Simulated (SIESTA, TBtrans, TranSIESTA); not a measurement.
# Transport through 4 layers of CaO(001) between Ta(100) leads (relaxed at zero bias, lead layers held), part 2 of 2

A study of how the conductance of 4 layers of CaO(001) between Ta(100) leads (relaxed at zero bias, lead layers held) changes with the level of theory. The current runs along the third cell vector; the first and last atoms are layers of the leads.

SIESTA 5.4.2, TranSIESTA 5.4.2 and TBtrans 5.4.2; PBE, numerical atomic orbitals (DZP), PseudoDojo norm-conserving files converted to PSML; other levels are named step by step (the session's first sound run).

So far, conductance (G₀): step 5 (transmission at zero bias) 1.0e-4; step 7 (case periodic cell) 9.1e-5. Also open channels of the lead: step 5 2.56.

## (9) Transmission at zero bias, case basis SZP, periodic cell

This step: PBE, numerical atomic orbitals (SZP), PseudoDojo norm-conserving files converted to PSML; Hamiltonian of the periodic cell between leads' self-energies (TBtrans 5.4.2).

The input, TBT.fdf:

```
TS.Voltage 0 eV
TBT.HS DEV.TSHS
%block TBT.k
  16 0 0 0.0
  0 16 0 0.0
  0 0 1 0.0
%endblock TBT.k
%block TBT.Contour.line
  from -0.62 eV to 0.62 eV
  delta 0.04 eV
  method mid-rule
%endblock TBT.Contour.line
TBT.T.Bulk true
TBT.DOS.Gf true
TBT.T.Eig 0
TBT.Elecs.Eta 0.0001 eV
%include DEV.fdf
```

Run with:

```sh
$ OMP_NUM_THREADS=1 mpirun -n 4 tbtrans TBT.fdf > szp.tbt0.out
```

It took 23 s on 4 MPI ranks of Arm Neoverse V1, shared host; peak memory 0.21 GiB.

One spin. Transmission against energy, zero at the Fermi level:

| energy (eV) | transmission |
| --- | --- |
| -0.600 | 2.9e-5 |
| -0.560 | 2.5e-5 |
| -0.520 | 3.0e-4 |
| -0.480 | 4.1e-5 |
| -0.440 | 5.8e-5 |
| -0.400 | 4.0e-5 |
| -0.360 | 6.3e-5 |
| -0.320 | 3.3e-4 |
| -0.280 | 7.4e-5 |
| -0.240 | 6.4e-5 |
| -0.200 | 6.7e-5 |
| -0.160 | 6.8e-5 |
| -0.120 | 7.3e-5 |
| -0.080 | 7.9e-5 |
| -0.040 | 1.1e-4 |
| 0.000 | 5.1e-4 |
| 0.040 | 2.2e-4 |
| 0.080 | 2.5e-4 |
| 0.120 | 3.0e-4 |
| 0.160 | 3.8e-4 |
| 0.200 | 5.3e-4 |
| 0.240 | 0.0199 |
| 0.280 | 0.00180 |
| 0.320 | 0.00160 |
| 0.360 | 0.00742 |
| 0.400 | 0.0244 |
| 0.440 | 0.00366 |
| 0.480 | 0.00249 |
| 0.520 | 0.00267 |
| 0.560 | 0.00212 |
| 0.600 | 0.00160 |

The conductance is 2.7e-4 G0, 2.7 times that of the case PBE, DZP. That is a thermal mean; T at the Fermi level itself gives 5.1e-4 G0, and T(E) is not smooth near it. One point of the energy grid, at -0.00 eV, carries about 64 % of the thermally weighted sum, so the grid doesn't resolve T(E) there and the value is uncertain. Per area that is a resistance of 5.34 Ω µm².

## (10) Self-consistent junction, 0 V, case functional LDA, periodic cell

This step: LDA, numerical atomic orbitals (DZP), PseudoDojo norm-conserving files converted to PSML; periodic run of the junction (SIESTA 5.4.2).

Changed here: functional LDA, periodic cell. The functional moves the levels of the channel against the Fermi level. The electrode was run again at this level first.

The input, DEV.fdf:

```
SystemLabel DEV
NumberOfAtoms 20
NumberOfSpecies 3
%block ChemicalSpeciesLabel
  1 73 Ta
  2 8 O
  3 20 Ca
%endblock ChemicalSpeciesLabel
LatticeConstant 1.0 Ang
%block LatticeVectors
  3.320000 0.000000 0.000000
  0.000000 3.320000 0.000000
  0.000000 0.000000 29.980000
%endblock LatticeVectors
AtomicCoordinatesFormat Ang
%block AtomicCoordinatesAndAtomicSpecies
  0.000000 0.000000 0.830000 1
  1.660000 1.660000 2.490000 1
  0.000000 0.000000 4.150000 1
  1.660000 1.660000 5.810000 1
  0.000000 -0.000000 7.489552 1
  1.660000 1.660000 8.880706 1
  1.660000 1.660000 11.224863 2
  -0.000000 -0.000000 11.172694 3
  -0.000000 -0.000000 13.724969 2
  1.660000 1.660000 13.729278 3
  1.660000 1.660000 16.254879 2
  0.000000 -0.000000 16.250936 3
  -0.000000 -0.000000 18.754915 2
  1.660000 1.660000 18.807401 3
  -0.000000 -0.000000 21.099097 1
  1.660000 1.660000 22.490498 1
  0.000000 0.000000 24.170000 1
  1.660000 1.660000 25.830000 1
  0.000000 0.000000 27.490000 1
  1.660000 1.660000 29.150000 1
%endblock AtomicCoordinatesAndAtomicSpecies
XC.Functional LDA
XC.Authors PW92
PAO.BasisSize DZP
PAO.EnergyShift 0.01 Ry
PAO.SplitNorm 0.15
Mesh.Cutoff 300 Ry
ElectronicTemperature 300 K
Spin non-polarized
MaxSCFIterations 200
SCF.MustConverge true
SCF.DM.Tolerance 0.0001
SCF.H.Tolerance 0.001 eV
SCF.Mixer.Method Pulay
SCF.Mixer.Weight 0.05
SCF.Mixer.History 10
WriteMullikenPop 1
%block kgrid.MonkhorstPack
  8 0 0 0.0
  0 8 0 0.0
  0 0 2 0.0
%endblock kgrid.MonkhorstPack
%block TS.Elecs
  Left
  Right
%endblock TS.Elecs
%block TS.Elec.Left
  HS ELEC.TSHS
  DM-init bulk
  chemical-potential Left
  semi-inf-direction -A3
  electrode-position 1
  bulk true
  Eta 0.0001 eV
  Out-of-core true
  tbt.Out-of-core false
%endblock TS.Elec.Left
%block TS.Elec.Right
  HS ELEC.TSHS
  DM-init bulk
  chemical-potential Right
  semi-inf-direction +A3
  electrode-position end -1
  bulk true
  Eta 0.0001 eV
  Out-of-core true
  tbt.Out-of-core false
%endblock TS.Elec.Right
%block TS.ChemPots
  Left
  Right
%endblock TS.ChemPots
%block TS.ChemPot.Left
  mu V/2
  contour.eq
    begin
      C-Left
      T-Left
    end
%endblock TS.ChemPot.Left
%block TS.Contour.C-Left
  part circle
  from -90.0 eV + V/2 to -10 kT + V/2
  points 40
  method g-legendre
%endblock TS.Contour.C-Left
%block TS.Contour.T-Left
  part tail
  from prev to inf
  points 10
  method g-fermi
%endblock TS.Contour.T-Left
%block TS.ChemPot.Right
  mu -V/2
  contour.eq
    begin
      C-Right
      T-Right
    end
%endblock TS.ChemPot.Right
%block TS.Contour.C-Right
  part circle
  from -90.0 eV - V/2 to -10 kT - V/2
  points 40
  method g-legendre
%endblock TS.Contour.C-Right
%block TS.Contour.T-Right
  part tail
  from prev to inf
  points 10
  method g-fermi
%endblock TS.Contour.T-Right
TS.Elecs.Neglect.Principal true
TS.Contours.Eq.Pole 2.5 eV
%block TS.Contours.nEq
  neq
%endblock TS.Contours.nEq
%block TS.Contour.nEq.neq
  part line
  from -|V|/2 - 5 kT to |V|/2 + 5 kT
  delta 0.02 eV
  method mid-rule
%endblock TS.Contour.nEq.neq
Diag.ParallelOverK true
SaveElectrostaticPotential true
DM.UseSaveDM true
SolutionMethod diagon
TS.HS.Save true
```

Run with:

```sh
$ OMP_NUM_THREADS=1 mpirun -n 4 siesta DEV.fdf > lda.scf0.out
```

Run time: 1.8 min. Hardware: 4 MPI ranks; peak memory 1.1 GiB.

Counted from each run's Fermi level, the end layer's on-site energies lie 0.048 eV from those of the bulk electrode, a small step on average. The largest force on an atom between the electrode layers is 0.33 eV/Å.

## (11) T(E) at 0 V, case functional LDA, periodic cell

This step: LDA, numerical atomic orbitals (DZP), PseudoDojo norm-conserving files converted to PSML; Hamiltonian of the periodic cell between leads' self-energies (TBtrans 5.4.2).

TBT.fdf is that of step 9.

Run with:

```sh
$ OMP_NUM_THREADS=1 mpirun -n 4 tbtrans TBT.fdf > lda.tbt0.out
```

It took 62 s on 4 MPI ranks; peak memory 0.21 GiB.

One spin. Transmission against energy, zero at the Fermi level:

energy (eV), log10 transmission and a bar from the least value:
```
   -0.600       -4.4 ##
   -0.560       -4.5 
   -0.520       -3.2 #############
   -0.480       -4.4 ##
   -0.440       -4.4 #
   -0.400       -4.3 ##
   -0.360       -3.9 #######
   -0.320       -3.5 ###########
   -0.280       -4.1 #####
   -0.240       -4.1 ####
   -0.200       -4.2 ###
   -0.160       -4.2 ###
   -0.120       -4.2 ####
   -0.080       -4.1 ####
   -0.040       -3.8 ########
    0.000       -3.8 #######
    0.040       -3.9 #######
    0.080       -3.8 #######
    0.120       -3.7 ########
    0.160       -3.6 #########
    0.200       -3.6 ##########
    0.240       -1.9 ###########################
    0.280       -3.4 ###########
    0.320       -3.3 #############
    0.360       -1.6 ##############################
    0.400       -1.8 ############################
    0.440       -2.0 #########################
    0.480       -1.9 ##########################
    0.520       -1.8 ###########################
    0.560       -1.9 ###########################
    0.600       -2.6 ###################
```

The conductance is 1.4e-4 G0, 44 % over that of the case PBE, DZP. Per area that is a resistance of 9.90 Ω µm².

## (12) Self-consistent junction, 0 V (run 2)

This step: PBE, numerical atomic orbitals (DZP), PseudoDojo norm-conserving files converted to PSML; periodic run of the junction (SIESTA 5.4.2).

 The transverse mesh named in this case acts in the transmission step alone.

Edit DEV.fdf of step 10 so:

```diff
@@ -37,4 +37,4 @@
 %endblock AtomicCoordinatesAndAtomicSpecies
-XC.Functional LDA
-XC.Authors PW92
+XC.Functional GGA
+XC.Authors PBE
 PAO.BasisSize DZP
```

Run with:

```sh
$ OMP_NUM_THREADS=1 mpirun -n 4 siesta DEV.fdf > dense.scf0.out
```

The job ended after 1.9 min (4 MPI ranks; peak memory 1.1 GiB).

Counted from each run's Fermi level, the end layer's on-site energies lie 0.037 eV from those of the bulk electrode, a small step on average.

## (13) Transmission at zero bias

This step: PBE, numerical atomic orbitals (DZP), PseudoDojo norm-conserving files converted to PSML; Hamiltonian of the periodic cell between leads' self-energies (TBtrans 5.4.2).

Edit TBT.fdf of step 11 so:

```diff
@@ -3,4 +3,4 @@
 %block TBT.k
-  16 0 0 0.0
-  0 16 0 0.0
+  32 0 0 0.0
+  0 32 0 0.0
   0 0 1 0.0
```

Run with:

```sh
$ OMP_NUM_THREADS=1 mpirun -n 4 tbtrans TBT.fdf > dense.tbt0.out
```

Wall time 4.1 min (4 MPI ranks); peak memory 0.22 GiB.

One spin. Table of transmission by energy, zero at the Fermi level:

| energy (eV) | transmission |
| --- | --- |
| -0.600 | 4.4e-5 |
| -0.560 | 0.00364 |
| -0.520 | 4.8e-4 |
| -0.480 | 5.6e-5 |
| -0.440 | 0.00104 |
| -0.400 | 3.6e-5 |
| -0.360 | 5.2e-5 |
| -0.320 | 1.7e-4 |
| -0.280 | 5.5e-5 |
| -0.240 | 5.5e-5 |
| -0.200 | 5.3e-5 |
| -0.160 | 1.3e-4 |
| -0.120 | 5.2e-5 |
| -0.080 | 5.2e-5 |
| -0.040 | 5.7e-5 |
| 0.000 | 8.0e-5 |
| 0.040 | 8.4e-5 |
| 0.080 | 8.2e-5 |
| 0.120 | 8.8e-5 |
| 0.160 | 1.1e-4 |
| 0.200 | 1.2e-4 |
| 0.240 | 2.9e-4 |
| 0.280 | 2.2e-4 |
| 0.320 | 0.00169 |
| 0.360 | 3.5e-4 |
| 0.400 | 8.5e-4 |
| 0.440 | 6.8e-4 |
| 0.480 | 0.00729 |
| 0.520 | 0.00297 |
| 0.560 | 0.00248 |
| 0.600 | 0.00675 |

The conductance is 7.3e-5 G0, 27 % under that of the case PBE, DZP. Per area that is a resistance of 19.4 Ω µm².

## (14) Levels compared

This step: transmission of one junction over levels of basis, functional and code, with cost (SIESTA post-processed).

The levels are set side by side. They share one geometry, unless a row names other leads, so they differ by the settings that each row names.

Times from shared hosts. Ladder, by row:

| level | program | T at E_F, sum over listed spins | conductance (G0) | r.m.s. of T(E) from the first row | core-minutes, all zero-bias steps |
| --- | --- | --- | --- | --- | --- |
| PBE, DZP | TBtrans | 1.60e-4 | 1.00e-4 | 0 | 22.18 |
| periodic cell | TBtrans | 1.37e-4 | 9.10e-5 | 7.65e-4 | 12.2 |
| basis SZP, periodic cell | TBtrans | 5.12e-4 | 2.67e-4 | 0.006134 | 5.88 |
| functional LDA, periodic cell | TBtrans | 1.43e-4 | 1.44e-4 | 0.006893 | 12.42 |
| periodic cell, transverse k mesh 32×32 | TBtrans | 7.98e-5 | 7.32e-5 | 0.001721 | 24.76 |

1e-10 stands for smaller values and for energies where a level's lead has no channel. Table of transmission by energy, zero at the Fermi level:

| energy (eV) | PBE, DZP | periodic cell | basis SZP, periodic cell | functional LDA, periodic cell | periodic cell, transverse k mesh … |
| --- | --- | --- | --- | --- | --- |
| -0.600 | 8.8e-5 | 3.3e-5 | 2.9e-5 | 4.3e-5 | 4.4e-5 |
| -0.520 | 5.0e-5 | 0.00178 | 3.0e-4 | 6.2e-4 | 4.8e-4 |
| -0.480 | 9.7e-5 | 2.9e-5 | 4.1e-5 | 4.4e-5 | 5.6e-5 |
| -0.440 | 2.9e-5 | 2.9e-5 | 5.8e-5 | 3.6e-5 | 0.00104 |
| -0.360 | 6.0e-5 | 7.6e-5 | 6.3e-5 | 1.3e-4 | 5.2e-5 |
| -0.280 | 5.8e-5 | 5.6e-5 | 7.4e-5 | 8.6e-5 | 5.5e-5 |
| -0.240 | 1.8e-4 | 4.9e-5 | 6.4e-5 | 7.8e-5 | 5.5e-5 |
| -0.200 | 5.5e-5 | 4.1e-5 | 6.7e-5 | 6.4e-5 | 5.3e-5 |
| -0.120 | 4.7e-5 | 4.4e-5 | 7.3e-5 | 6.7e-5 | 5.2e-5 |
| -0.040 | 6.3e-5 | 6.0e-5 | 1.1e-4 | 1.7e-4 | 5.7e-5 |
| 0.000 | 1.6e-4 | 1.4e-4 | 5.1e-4 | 1.4e-4 | 8.0e-5 |
| 0.040 | 8.5e-5 | 8.1e-5 | 2.2e-4 | 1.4e-4 | 8.4e-5 |
| 0.120 | 9.7e-5 | 9.9e-5 | 3.0e-4 | 1.9e-4 | 8.8e-5 |
| 0.200 | 1.3e-4 | 1.4e-4 | 5.3e-4 | 2.8e-4 | 1.2e-4 |
| 0.240 | 1.5e-4 | 1.7e-4 | 0.0199 | 0.0136 | 2.9e-4 |
| 0.280 | 2.1e-4 | 2.6e-4 | 0.00180 | 3.6e-4 | 2.2e-4 |
| 0.360 | 2.0e-4 | 2.2e-4 | 0.00742 | 0.0266 | 3.5e-4 |
| 0.440 | 0.00151 | 7.8e-4 | 0.00366 | 0.00922 | 6.8e-4 |
| 0.480 | 0.00247 | 0.00346 | 0.00249 | 0.0119 | 0.00729 |
| 0.520 | 0.00621 | 0.00535 | 0.00267 | 0.0142 | 0.00297 |
| 0.600 | 0.0114 | 0.00837 | 0.00160 | 0.00245 | 0.00675 |

## (15) Summary of results

| Item | Value |
| --- | --- |
| conductance, PBE, DZP | 1.0e-4 G₀ |
| conductance, periodic cell | 9.1e-5 G₀ |
| conductance, basis SZP, periodic cell | 2.7e-4 G₀ |
| conductance, functional LDA, periodic cell | 1.4e-4 G₀ |
| conductance, periodic cell, transverse k mesh 32×32 | 7.3e-5 G₀ |
| largest force component left on a free atom in the relaxation shown, at its settings | 0.0457 eV/Å |

The conductance is 1.0e-4 G0 by PBE, DZP and spans 7.3e-5 (periodic cell, transverse k mesh 32×32) to 2.7e-4 G0 (basis SZP, periodic cell) over the 5 levels of the ladder counted here; side tests aren't counted. So the choice decides the result. In the case PBE, DZP the junction passes 0.0039 % of what the lead's channels allow, which is tunnelling. Among rungs that give a conductance the cost spans 5.9 to 25 core-minutes on shared hosts, where costs within about 30 % count as alike and the number of cycles enters too; among the ladder's rungs the cheapest within 10 % of the conductance by PBE, DZP is periodic cell, a match at the Fermi level that need not hold over the whole curve. In the case basis SZP, periodic cell T(E) doesn't run one way near the Fermi level; it lies from 7.9e-5 to 5.1e-4 within 0.08 eV. T(E) is not on one transverse mesh throughout (16×16 and 32×32), so differences between cases hold the meshes' errors too. TranSIESTA warns that the electrodes have fewer than the 20 k-points along the current that it recommends. The first level has open boundaries; rungs on a periodic cell are best compared with each other, since against an open run the change of boundary enters too. The barrier is strained to the lead's lattice, with one termination and registry; semilocal functionals give it too small a gap. Spin-orbit coupling is left out. Of the session's 17 records, 4 are not shown: repeated electrode runs and relaxations, cycles of the same form as earlier ones, some side tests of settings, or summaries that rest on unsound runs.

[Logs are printed without paths, hosts, clocks, repeated set-up lines and the standing remarks that a program may print on its own settings, such as how far it seeks lower states.]

[Hosts, paths, dates, database ids (printed as entryN), source tags and the programs' standing remarks are cut or masked in the printed files.]
